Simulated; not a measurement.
# Relaxing random alloy of the tetragonal HfO2 with Si on Hf sites line, x = 0.1875 (96 atoms), part 2 of 2

Wanted: the relaxed structure of random alloy of the tetragonal HfO2 with Si on Hf sites line, x = 0.1875 (96 atoms) and its electronic structure.

Kohn-Sham DFT, PBE, PAW (set soft_2), plane waves.

The cell: 26 Hf, 64 O and 6 Si. The host structure and its lattice constant were typed by rule, without a check against the phase diagram. Spin–orbit coupling is left out.

So far. Step 3 (Cell and atoms relaxed): The relaxation changed the energy by -267 meV/atom, and atoms moved by 0.44 Å r.m.s., 0.89 Å at most.

**5. Single point at the relaxed geometry**

The electronic structure is read at the final geometry, in a run of its own.

input.yaml reads:

```yaml
crystal:
  lattice:
    - [9.95927, 0.05067, -0.00887]
    - [0.05067, 10.20324, 0.04647]
    - [-0.00913, 0.04787, 10.61121]
  atoms:
    - { symbol: Hf, position: [0.23219, 0.36776, 0.13305] }
    - { symbol: Hf, position: [0.24608, 0.10788, 0.37486] }
    - { symbol: O, position: [0.08857, 0.02111, 0.06348] }
    - { symbol: O, position: [0.13713, 0.95282, 0.29809] }
    [... 86 atom lines left out ...]
    - { symbol: Hf, position: [0.52607, 0.63519, 0.63424] }
    - { symbol: Hf, position: [0.5113, 0.89718, 0.86141] }
    - { symbol: O, position: [0.88781, 0.77909, 0.55808] }
    - { symbol: O, position: [0.88864, 0.7315, 0.808] }
    - { symbol: O, position: [0.62716, 0.7534, 0.97677] }
    - { symbol: O, position: [0.62998, 0.78959, 0.71827] }
kpoints:
  mp_grid: { grid: [2, 2, 2] }
hamiltonian:
  xc: pbe
scf:
  occupations: { method: fermi_dirac, width: 0.025 }
output:
  forces: true
  stress: true
  populations: true
  dos:
    method: { smearing: { sigma: 0.08 } }
    de: 0.05
    projected: { site_lists: { Hf: [Hf], O: [O], Si: [Si] } }
  eigenvalues: true
  write_density: true
  write_potential: true
  volumetric_format: npy
```

On the command line:

```console
> dft run input.yaml --threads 6 --pin off --max-ram 102400MiB --backend cuda --events-out ev --progress --plain --runs-dir out
```

Run time: 11 s. Hardware: 1 × NVIDIA H100 80GB HBM3 with 6 threads of AMD EPYC 7R13 (Zen 3), shared host; peak memory 2.8 GiB.

That memory is the host's; the program planned up to 19.3 GiB on the GPU.

Numbers from this run:

* free energy: -449039.5714 eV
* free energy per atom: -4677.4955 eV/atom
* SCF cycles: 9
* pressure: 0.02455 GPa
* r.m.s. force component: 0.00196 eV/Å
* longest force: 0.00801 eV/Å
* Fermi energy: 15.07 eV
* gap (highest filled to lowest empty level): 4.348 eV
* spilling of the projection: 0.003451

Löwdin charges by element and coordination (they lack the spilled electrons, 0.039 e an atom on average):

| element | coordination | atoms | mean charge (e) | spread | least | most |
| --- | --- | --- | --- | --- | --- | --- |
| Hf | all | 26 | 1.46 | 0.0309 | 1.40 | 1.51 |
| Hf | 6 | 3 | 1.44 | 0.0172 | 1.41 | 1.45 |
| Hf | 7 | 14 | 1.45 | 0.0299 | 1.40 | 1.50 |
| Hf | 8 | 9 | 1.48 | 0.0237 | 1.42 | 1.51 |
| O | all | 64 | -0.689 | 0.0432 | -0.776 | -0.624 |
| O | 2 | 2 | -0.737 | 0.0123 | -0.749 | -0.724 |
| O | 3 | 40 | -0.680 | 0.0453 | -0.776 | -0.624 |
| O | 4 | 22 | -0.702 | 0.0342 | -0.754 | -0.647 |
| Si | all | 6 | 1.64 | 0.0093 | 1.63 | 1.66 |

States in the cell by windows of 1 eV, zero at the Fermi level; the larger projections on atomic orbitals stand beside the total:

| from (eV) | to (eV) | total | O p | Hf d |
| --- | --- | --- | --- | --- |
| -10 | -9 | 2.6 | 1.6 | 0.2 |
| -9 | -8 | 9.4 | 6.0 | 0.7 |
| -8 | -7 | 26.0 | 18.3 | 4.0 |
| -7 | -6 | 63.2 | 45.8 | 11.9 |
| -6 | -5 | 71.2 | 55.9 | 10.8 |
| -5 | -4 | 68.8 | 57.5 | 7.7 |
| -4 | -3 | 85.5 | 75.8 | 6.4 |
| -3 | -2 | 57.3 | 53.7 | 2.2 |
| -2 | 2 | 0.0 | 0.0 | 0.0 |
| 2 | 3 | 32.2 | 3.5 | 26.4 |
| 3 | 4 | 61.7 | 6.6 | 49.1 |
| 4 | 5 | 53.6 | 6.7 | 37.3 |

Between -26 and -10 eV lie 492 more states.

The stored curve holds about 876 of the 1084 electrons; the rest, give or take the few that broadening carries across the Fermi level, lie in deeper levels below its range.

The levels nearest the highest filled one (over half full), pooled over k-points and spins:

| level less the highest filled one (eV) | occupation |
| --- | --- |
| -0.0354 | 2 |
| -0.0218 | 2 |
| -0.0144 | 2 |
| -0.0141 | 2 |
| -0.0064 | 2 |
| 0 | 2 |
| 4.35 | 0 |
| 4.37 | 0 |
| 4.38 | 0 |
| 4.38 | 0 |
| 4.39 | 0 |
| 4.40 | 0 |

Electrostatic potential energy in the ab plane at fractional z = 0.622, with atoms of Hf and Si within 0.2 Å of it. With pseudopotentials it is smooth inside the atoms' cores, unlike the true potential.

Ten even steps from '_' (-27 eV) to '@' (19 eV), each cell a mean:
```
@@@@@@@@@@%%##++++**%%%%@@@@@@@@@@@@%%++::....==##%%@@@@
@@@@@@@@%%**--____..++%%@@@@@@@@@@@@##--______..**%%@@@@
@@@@@@@@%%++..__..__--##@@@@@@@@@@@@##--______..**%%@@@@
@@@@@@@@%%**::______==##@@@@@@@@@@@@%%**--..::==##%%@@@@
@@@@@@@@%%##++--::==##%%@@@@@@@@@@@@@@%%##**########@@@@
%%%%@@%%%%%%%%####%%%%@@%%%%%%%%%%@@@@@@@@@@@@@@####%%%%
==++##%%@@@@@@@@@@@@@@%%##++====**##@@@@@@@@@@@@@@%%##++
____--##@@@@@@@@@@@@@@%%++..____..++%%@@@@@@@@@@@@##==..
..__..**%%@@@@@@@@@@@@%%==________==##@@@@@@@@@@%%**::__
____::**%%@@@@@@@@@@@@%%++..____..++%%@@@@@@@@@@@@##--__
::--++%%@@@@@@@@@@@@@@@@##++----++##%%@@@@@@@@@@@@%%**--
####%%@@@@@@@@@@@@@@@@@@@@%%%%%%%%%%%%%%%%%%@@@@@@@@%%##
@@@@@@@@@@%%##****##%%@@@@@@@@@@@@@@%%##++==++##@@@@@@@@
@@@@@@@@%%**--....--**%%@@@@@@@@@@@@%%==______++%%@@@@@@
@@@@@@@@%%==________++%%@@@@@@@@@@@@%%--______--%%@@@@@@
@@@@@@@@%%==______..++%%@@@@@@@@@@@@%%++..__..++%%@@@@@@
@@@@@@@@%%##==::::==##%%@@@@@@@@@@@@%%%%##**####**%%@@@@
%%%%%%@@@@%%########%%%%%%######%%%%@@@@@@@@@@%%%%@@@@%%
----++##@@@@@@@@@@@@@@%%##==::::==##%%@@@@@@@@@@@@%%##++
____..++%%@@@@@@@@@@@@%%==______..++%%@@@@@@@@@@@@%%++..
______==%%@@@@@@@@@@@@%%==__..____==##@@@@@@@@@@@@##==__
____::**%%@@@@@@@@@@@@%%**::____::**%%@@@@@@@@@@@@%%++::
====**%%@@@@@@@@@@@@@@@@%%**++++**%%@@@@%%%%%%@@@@%%##**
%%%%%%@@@@@@@@%%%%@@@@@@%%@@%%%%%%@@%%%%##****##%%@@@@%%
```
Columns run along a (10.0 Å; values clipped at the 3rd and 97th percentile), rows up along b (10.2 Å). Atoms in or near the plane, at fractional coordinates: Hf at (0.27, 0.37), Hf at (0.28, 0.88), Hf at (0.01, 0.63), Si at (0.76, 0.39), Hf at (0.52, 0.15), Hf at (0.77, 0.91), Hf at (0.53, 0.64).

Valence density in the ab plane at fractional z = 0.622, with atoms of Hf and Si within 0.2 Å of it. It is the smooth field of the valence electrons, not physical close to the nuclei.

Ten steps, logarithmic in the rise over the least value, from '_' (0 e/Å³) to '@' (29 e/Å³), each cell a mean:
```
____..........----::::::::..______....::++****--..______
________..::++####++--....__________..==%%@@%%**::______
__________::**@@@@##==..____________..==##@@%%**::..____
________..::**%%%%##--..____________..::++**++--::....__
____....::::--==++==..__________..........::::::----::..
____..::::::..........__________......______..::----::..
----::::::..________......::====::..__________....::::::
%%##==....____________..::**%%%%**::______________..--**
@@@@**::______________..--##@@@@##--______________..++%%
@@%%++::________________::**%%%%**--..____________..==##
++==::......________......::====--::::....__________::==
............______..::::....____..::::::::..__......____
______........::::::::::..________..::::::..........____
________..::++****==::....__________..::..........______
______....--##@@@@##--..____________......__......______
____..::..--##@@@@**--__________....::......::::::..____
__....::::::==++**==..__________..::::......::----::..__
__........__....::......____............____..::--::..__
====::..________....::....--++++--..__________........::
%%%%**::________........--##@@%%**--________________--**
@@@@##--____________....==##@@@@##--________________--##
####++::______________..::++####++::________________::++
----::....____________....::----::......____________..::
__..........________..::::....__..........::....________
```
Columns run along a (10.0 Å), rows up along b (10.2 Å). Atoms in or near the plane, at fractional coordinates: Hf at (0.27, 0.37), Hf at (0.28, 0.88), Hf at (0.01, 0.63), Si at (0.76, 0.39), Hf at (0.52, 0.15), Hf at (0.77, 0.91), Hf at (0.53, 0.64).

Mean Löwdin charges: Hf +1.46, O -0.69, Si +1.64 e (they miss 0.35 % of the electrons, so they add up to more than the cell's charge). The largest share in the top eV of filled states is O p (94 % of the projected weight), and in the lowest eV of empty states Hf d (83 % of the projected weight).

The surroundings of O16, which has 2 bonded neighbours where the commonest count for O is 3, nearest first, numbered as they follow in the input and with coordinates relative to it.

| atom | x | y | z | distance (Å) | bonds | Löwdin charge (e) |
| --- | --- | --- | --- | --- | --- | --- |
| O16 | 0.00 | 0.00 | 0.00 | 0.00 | 2 | -0.75 |
| Si14 | 0.95 | 0.87 | 0.99 | 1.62 | 4 | 1.64 |
| Hf19 | -1.47 | 0.66 | -1.34 | 2.10 | 8 | 1.48 |
| O24 | -0.60 | 2.42 | -0.69 | 2.59 | 3 | -0.64 |
| O15 | -0.39 | -0.81 | -2.49 | 2.64 | 4 | -0.67 |
| O66 | -2.41 | -1.08 | -0.18 | 2.65 | 4 | -0.72 |
| O17 | 1.97 | -0.16 | 1.80 | 2.68 | 3 | -0.75 |
| O23 | 0.00 | 1.95 | 1.91 | 2.73 | 3 | -0.72 |
| O18 | 2.49 | -0.86 | -0.76 | 2.74 | 3 | -0.64 |
| O22 | 2.06 | 1.83 | 0.13 | 2.76 | 4 | -0.74 |
| Hf37 | 1.10 | -2.00 | -1.73 | 2.86 | 6 | 1.45 |

The column of bonds counts only the pairs O-Hf within 2.82 Å, O-Si within 2.12 Å; other neighbours, such as metal atoms beside each other in a compound, aren't counted, and periodic images can show an atom twice.

**6. K-mesh 3×3×3**

A denser mesh tests the sampling of the Brillouin zone.

input.yaml, as its differences from that of step 5:

```diff
@@ -8,3 +8,3 @@
 kpoints:
-  mp_grid: { grid: [2, 2, 2] }
+  mp_grid: { grid: [3, 3, 3] }
 hamiltonian:
@@ -22,4 +22 @@
   eigenvalues: true
-  write_density: true
-  write_potential: true
-  volumetric_format: npy
```

It took 20 s on 1 × NVIDIA H100 80GB HBM3 with 6 threads; peak memory 2.9 GiB; 53 s of CPU time.

That memory is the host's; the program planned up to 30.9 GiB on the GPU.

Geometry and reference: those of the single point at the relaxed geometry.

Forces differ from those of the single point at the relaxed geometry by 0.07 meV/Å r.m.s. It took 20 s and 9 cycles; the reference's time can't be set against it, since the two runs asked for unlike analyses.

**7. Coarser k-mesh (Γ alone)**

 Besides, the k-mesh goes from 2×2×2 to 1×1×1.

input.yaml, as its differences from that of step 6:

```diff
@@ -8,3 +8,3 @@
 kpoints:
-  mp_grid: { grid: [3, 3, 3] }
+  mp_grid: { grid: [1, 1, 1] }
 hamiltonian:
```

The job ended after 6.9 s (1 × NVIDIA H100 80GB HBM3 with 6 threads; peak memory 1.2 GiB; 4.5 s of CPU time).

That memory is the host's; the program planned up to 4.4 GiB on the GPU.

Geometry and reference: those of the single point at the relaxed geometry.

Forces differ from those of the single point at the relaxed geometry by 10 meV/Å r.m.s.; the energy by +3.0 meV/atom, the pressure by +0.026 GPa and the gap by -0.0051 eV.

**8. Functional HSE06**

HSE06 mixes in a quarter of exact exchange at short range, which counters self-interaction, at a higher cost.

This step: Kohn-Sham DFT, HSE06, PAW (set soft_2), plane waves.

input.yaml, as its differences from that of step 7:

```diff
@@ -10,3 +10,3 @@
 hamiltonian:
-  xc: pbe
+  xc: hse06
 scf:
```

Wall time 55 s (1 × NVIDIA H100 80GB HBM3 with 6 threads); peak memory 4.9 GiB.

That memory is the host's; the program planned up to 5.4 GiB on the GPU.

The program notes that the exchange threshold is loose for the stress and the SCF threshold is loose for the stress.

Geometry and reference: those of the coarser k-mesh.

Forces differ from the reference by 118 meV/Å r.m.s.; the pressure by -6.1 GPa and the gap by +1.7 eV. It took 8.0 times the reference's time.

The run gave:

```
free energy                                      : -449045.1810 eV
free energy per atom                             : -4677.5540 eV/atom
SCF cycles                                       : 21
pressure                                         : -6.015 GPa
r.m.s. force component                           : 0.1222 eV/Å
longest force                                    : 0.5047 eV/Å
Fermi energy                                     : 14.79 eV
gap (highest filled to lowest empty level) : 6.008 eV
spilling of the projection                       : 0.00378
```

Length of the force by element and coordination:

| element | coordination | atoms | mean length of the force (eV/Å) | spread | least | most |
| --- | --- | --- | --- | --- | --- | --- |
| Hf | all | 26 | 0.145 | 0.0552 | 0.0336 | 0.255 |
| Hf | 6 | 3 | 0.103 | 0.063 | 0.051 | 0.192 |
| Hf | 7 | 14 | 0.161 | 0.0493 | 0.0691 | 0.255 |
| Hf | 8 | 9 | 0.135 | 0.0514 | 0.0336 | 0.205 |
| O | all | 64 | 0.199 | 0.128 | 0.0337 | 0.505 |
| O | 2 | 2 | 0.501 | 0.0039 | 0.497 | 0.505 |
| O | 3 | 40 | 0.193 | 0.118 | 0.0337 | 0.418 |
| O | 4 | 22 | 0.184 | 0.119 | 0.0591 | 0.425 |
| Si | all | 6 | 0.104 | 0.0427 | 0.0505 | 0.165 |

Löwdin charges by element and coordination (they lack the spilled electrons, 0.043 e an atom on average):

| element | coordination | atoms | mean charge (e) | spread | least | most |
| --- | --- | --- | --- | --- | --- | --- |
| Hf | all | 26 | 1.61 | 0.0337 | 1.54 | 1.66 |
| Hf | 6 | 3 | 1.58 | 0.0187 | 1.56 | 1.60 |
| Hf | 7 | 14 | 1.60 | 0.033 | 1.54 | 1.65 |
| Hf | 8 | 9 | 1.63 | 0.0254 | 1.57 | 1.66 |
| O | all | 64 | -0.750 | 0.0363 | -0.825 | -0.689 |
| O | 2 | 2 | -0.786 | 0.0125 | -0.798 | -0.773 |
| O | 3 | 40 | -0.741 | 0.038 | -0.825 | -0.689 |
| O | 4 | 22 | -0.762 | 0.0279 | -0.805 | -0.713 |
| Si | all | 6 | 1.70 | 0.0105 | 1.69 | 1.72 |

Density of states as counts of states in windows of 1 eV (from the Fermi level), total and the larger projections:

| from (eV) | to (eV) | total | O p | Hf d |
| --- | --- | --- | --- | --- |
| -14 | -11 | 0.0 | 0.0 | 0.0 |
| -11 | -10 | 6.5 | 4.2 | 0.5 |
| -10 | -9 | 5.5 | 3.6 | 0.3 |
| -9 | -8 | 35.5 | 25.6 | 5.3 |
| -8 | -7 | 59.8 | 44.7 | 10.5 |
| -7 | -6 | 66.2 | 52.7 | 9.3 |
| -6 | -5 | 67.6 | 57.4 | 6.8 |
| -5 | -4 | 77.2 | 69.0 | 5.4 |
| -4 | -3 | 64.4 | 60.4 | 2.5 |
| -3 | -2 | 1.3 | 1.3 | 0.0 |
| -2 | 2 | 0.0 | 0.0 | 0.0 |
| 2 | 3 | 1.2 | 0.1 | 1.0 |
| 3 | 4 | 36.8 | 3.2 | 30.1 |
| 4 | 5 | 58.6 | 5.5 | 47.5 |

Between -26 and -14 eV lie 492 more states.

The stored curve holds about 876 of the 1084 electrons; the rest, give or take the few that broadening carries across the Fermi level, lie in deeper levels below its range.

The levels nearest the highest filled one (over half full), pooled over k-points and spins:

| level less the highest filled one (eV) | occupation |
| --- | --- |
| -0.247 | 2 |
| -0.199 | 2 |
| -0.141 | 2 |
| -0.102 | 2 |
| -0.0334 | 2 |
| 0 | 2 |
| 6.01 | 0 |
| 6.09 | 0 |
| 6.15 | 0 |
| 6.22 | 0 |
| 6.28 | 0 |
| 6.33 | 0 |

**9. Functional r2SCAN (500 eV)**

The meta-GGA r2SCAN uses the kinetic energy density as well as the density and its gradient. Besides, the cutoff goes from 420 to 500 eV.

This step: Kohn-Sham DFT, r2SCAN, PAW (set soft_2), plane waves.

input.yaml, as its differences from that of step 8:

```diff
@@ -8,5 +8,5 @@
 kpoints:
-  mp_grid: { grid: [1, 1, 1] }
+  mp_grid: { grid: [2, 2, 2] }
 hamiltonian:
-  xc: hse06
+  xc: r2scan
 scf:
```

Elapsed: 14 s, on 1 × NVIDIA H100 80GB HBM3 with 6 threads; peak memory 3.3 GiB; 28 s of CPU time.

That memory is the host's; the program planned up to 21.2 GiB on the GPU.

Geometry and reference: those of the single point at the relaxed geometry.

Forces differ from those of the single point at the relaxed geometry by 93 meV/Å r.m.s.; the pressure by -6.0 GPa and the gap by +0.48 eV.

**10. Functional PBEsol**

PBEsol restores the gradient expansion of exchange for slowly varying densities and usually gives shorter bonds in solids than PBE.

This step: Kohn-Sham DFT, PBEsol, PAW (set soft_2), plane waves.

input.yaml, as its differences from that of step 9:

```diff
@@ -10,3 +10,3 @@
 hamiltonian:
-  xc: r2scan
+  xc: pbesol
 scf:
```

Run time: 11 s. Hardware: 1 × NVIDIA H100 80GB HBM3 with 6 threads; peak memory 2.8 GiB.

That memory is the host's; the program planned up to 19.3 GiB on the GPU.

Geometry and reference: those of the single point at the relaxed geometry.

Forces differ from those of the single point at the relaxed geometry by 48 meV/Å r.m.s.; the pressure by -6.9 GPa and the gap by -0.087 eV.

**11. The ladder side by side**

Each row is set against the single point at the relaxed geometry (Kohn-Sham DFT, PBE, PAW (set soft_2), plane waves; r.m.s. force component 0.00196 eV/Å). Energies are set beside the reference only for runs with its functional, potentials and electron count. Times are for 1 × NVIDIA H100 80GB HBM3 with 6 threads of AMD EPYC 7R13 (Zen 3), shared host. The reference's time includes grids, which some other runs skip.

| run | Δ force, r.m.s. (meV/Å) | Δ energy (meV/atom) | Δ pressure (GPa) | Δ gap (eV) | cycles | time | host memory (GiB) | planned on the GPU (GiB) |
| --- | --- | --- | --- | --- | --- | --- | --- | --- |
| reference | - | - | - | - | 9 | 11 s | 2.8 | 19 |
| k-mesh 3×3×3 | 0.07 | 6.0e-4 | 6.0e-4 | 0 | 9 | 20 s | 2.9 | 31 |
| coarser k-mesh (Γ alone) | 10.1 | 2.99 | 0.0258 | -0.0051 | 9 | 6.9 s | 1.2 | 4.4 |
| functional r2SCAN (500 eV) | 92.8 | - | -5.95 | 0.483 | 10 | 14 s | 3.3 | 21 |
| functional PBEsol | 47.6 | - | -6.92 | -0.0873 | 10 | 11 s | 2.8 | 19 |

**12. Outcome**

```
energy change in the relaxation                  : -266.8 meV/atom
r.m.s. displacement                              : 0.444 Å
largest displacement                             : 0.891 Å
free energy per atom                             : -4677.4955 eV/atom
density                                          : 8.983 g/cm³
pressure                                         : 0.02455 GPa
r.m.s. force component                           : 0.00196 eV/Å
gap (highest filled to lowest empty level) : 4.348 eV
wall time of the 8 DFT runs                      : 3.5 min
```

Relaxation lowers the energy by 267 meV/atom and moves atoms by 0.44 Å r.m.s.; the r.m.s. force component goes from 0.97 to 0.0020 eV/Å. Displacements are taken in the final cell, so they leave out its strain. By the final cutoffs 21 of 232 bonded pairs parted and 1 joined. The cell grew by 4.0 % in volume. First to last step the energy falls by 25.611 eV, across changes of basis; the largest move, 0.89 Å, is that of O16. The O-Si bonds change most in mean length: from 2.053 Å (spread 0.026) to 1.675 Å (spread 0.023). By these cutoffs 54 % of Hf atoms have 7, 62 % of O atoms have 3 and all Si atoms have 4 bonded neighbours. Between filled and empty levels lie 4.35 eV (on the run's k-points); a semilocal functional tends to put such gaps too low.

Among the changes of functional, dispersion, potentials or spin set against this reference, functional r2SCAN (500 eV) moves the forces most, by 93 meV/Å r.m.s.

[Logs are printed without paths, hosts, clocks, repeated set-up lines and the standing remarks that a program may print on its own settings, such as how far it seeks lower states.]

[Hosts, paths, dates, database ids (printed as entryN), source tags and the programs' standing remarks are cut or masked in the printed files.]
